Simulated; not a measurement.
Rows from a G0W0 calculation on MoS2/WS2 (heterobilayer) (G0W0 on PBEsol, plane waves, PAW; 9×9×1 mesh, 277 empty bands, screening to 50 eV), in eV. Spin-orbit coupling is left out.

```
row      Σx     Σc     Vxc     Z
  A  -13.56  -3.44  -17.81  0.75
  B  -13.73  -3.74  -18.40  0.74
  C  -19.30   0.94  -18.62  0.75
  D  -14.07  -3.66  -18.62  0.75
  E  -19.73   1.60  -18.40  0.73
  F  -18.45   1.28  -17.32  0.74
```

Which rows are filled states and which are empty ones, and how can one tell?

Filled: C, E and F. Empty: A, B and D. The sign of Σc tells: for a filled state bare exchange, which holds its interaction with itself, lies below Vxc (Σx − Vxc is -0.7 eV or lower here) and screening gives part back as a positive Σc. For an empty state Σx lies above Vxc (+4.3 eV or more) and the Coulomb hole leaves Σc negative.

Run time: 32 s on 1 × NVIDIA H100 80GB HBM3 (shared by up to 6 runs) with 3 threads of AMD EPYC 7R13 (Zen 3), shared host (G0W0, PBEsol, MoWS4, 6 atoms, k-mesh 9×9×1, cutoff 420 eV, 277 empty bands, screening cutoff 50 eV, contour deformation).

[Paths, hosts, dates, memory and timing lines, banners, echoed tables and standing remarks are left out of the program output.]

[Logs are printed without paths, hosts, clocks, repeated set-up lines and the standing remarks that a program may print on its own settings, such as how far it seeks lower states.]

[Runs of the session that timed out or met a known fault of the program may be left out.]

[Cells called generated may have been cut or substituted from an entry of the Crystallography Open Database or the Materials Project.]

[Hosts, paths, dates, database ids (printed as entryN), source tags and the programs' standing remarks are cut or masked in the printed files.]
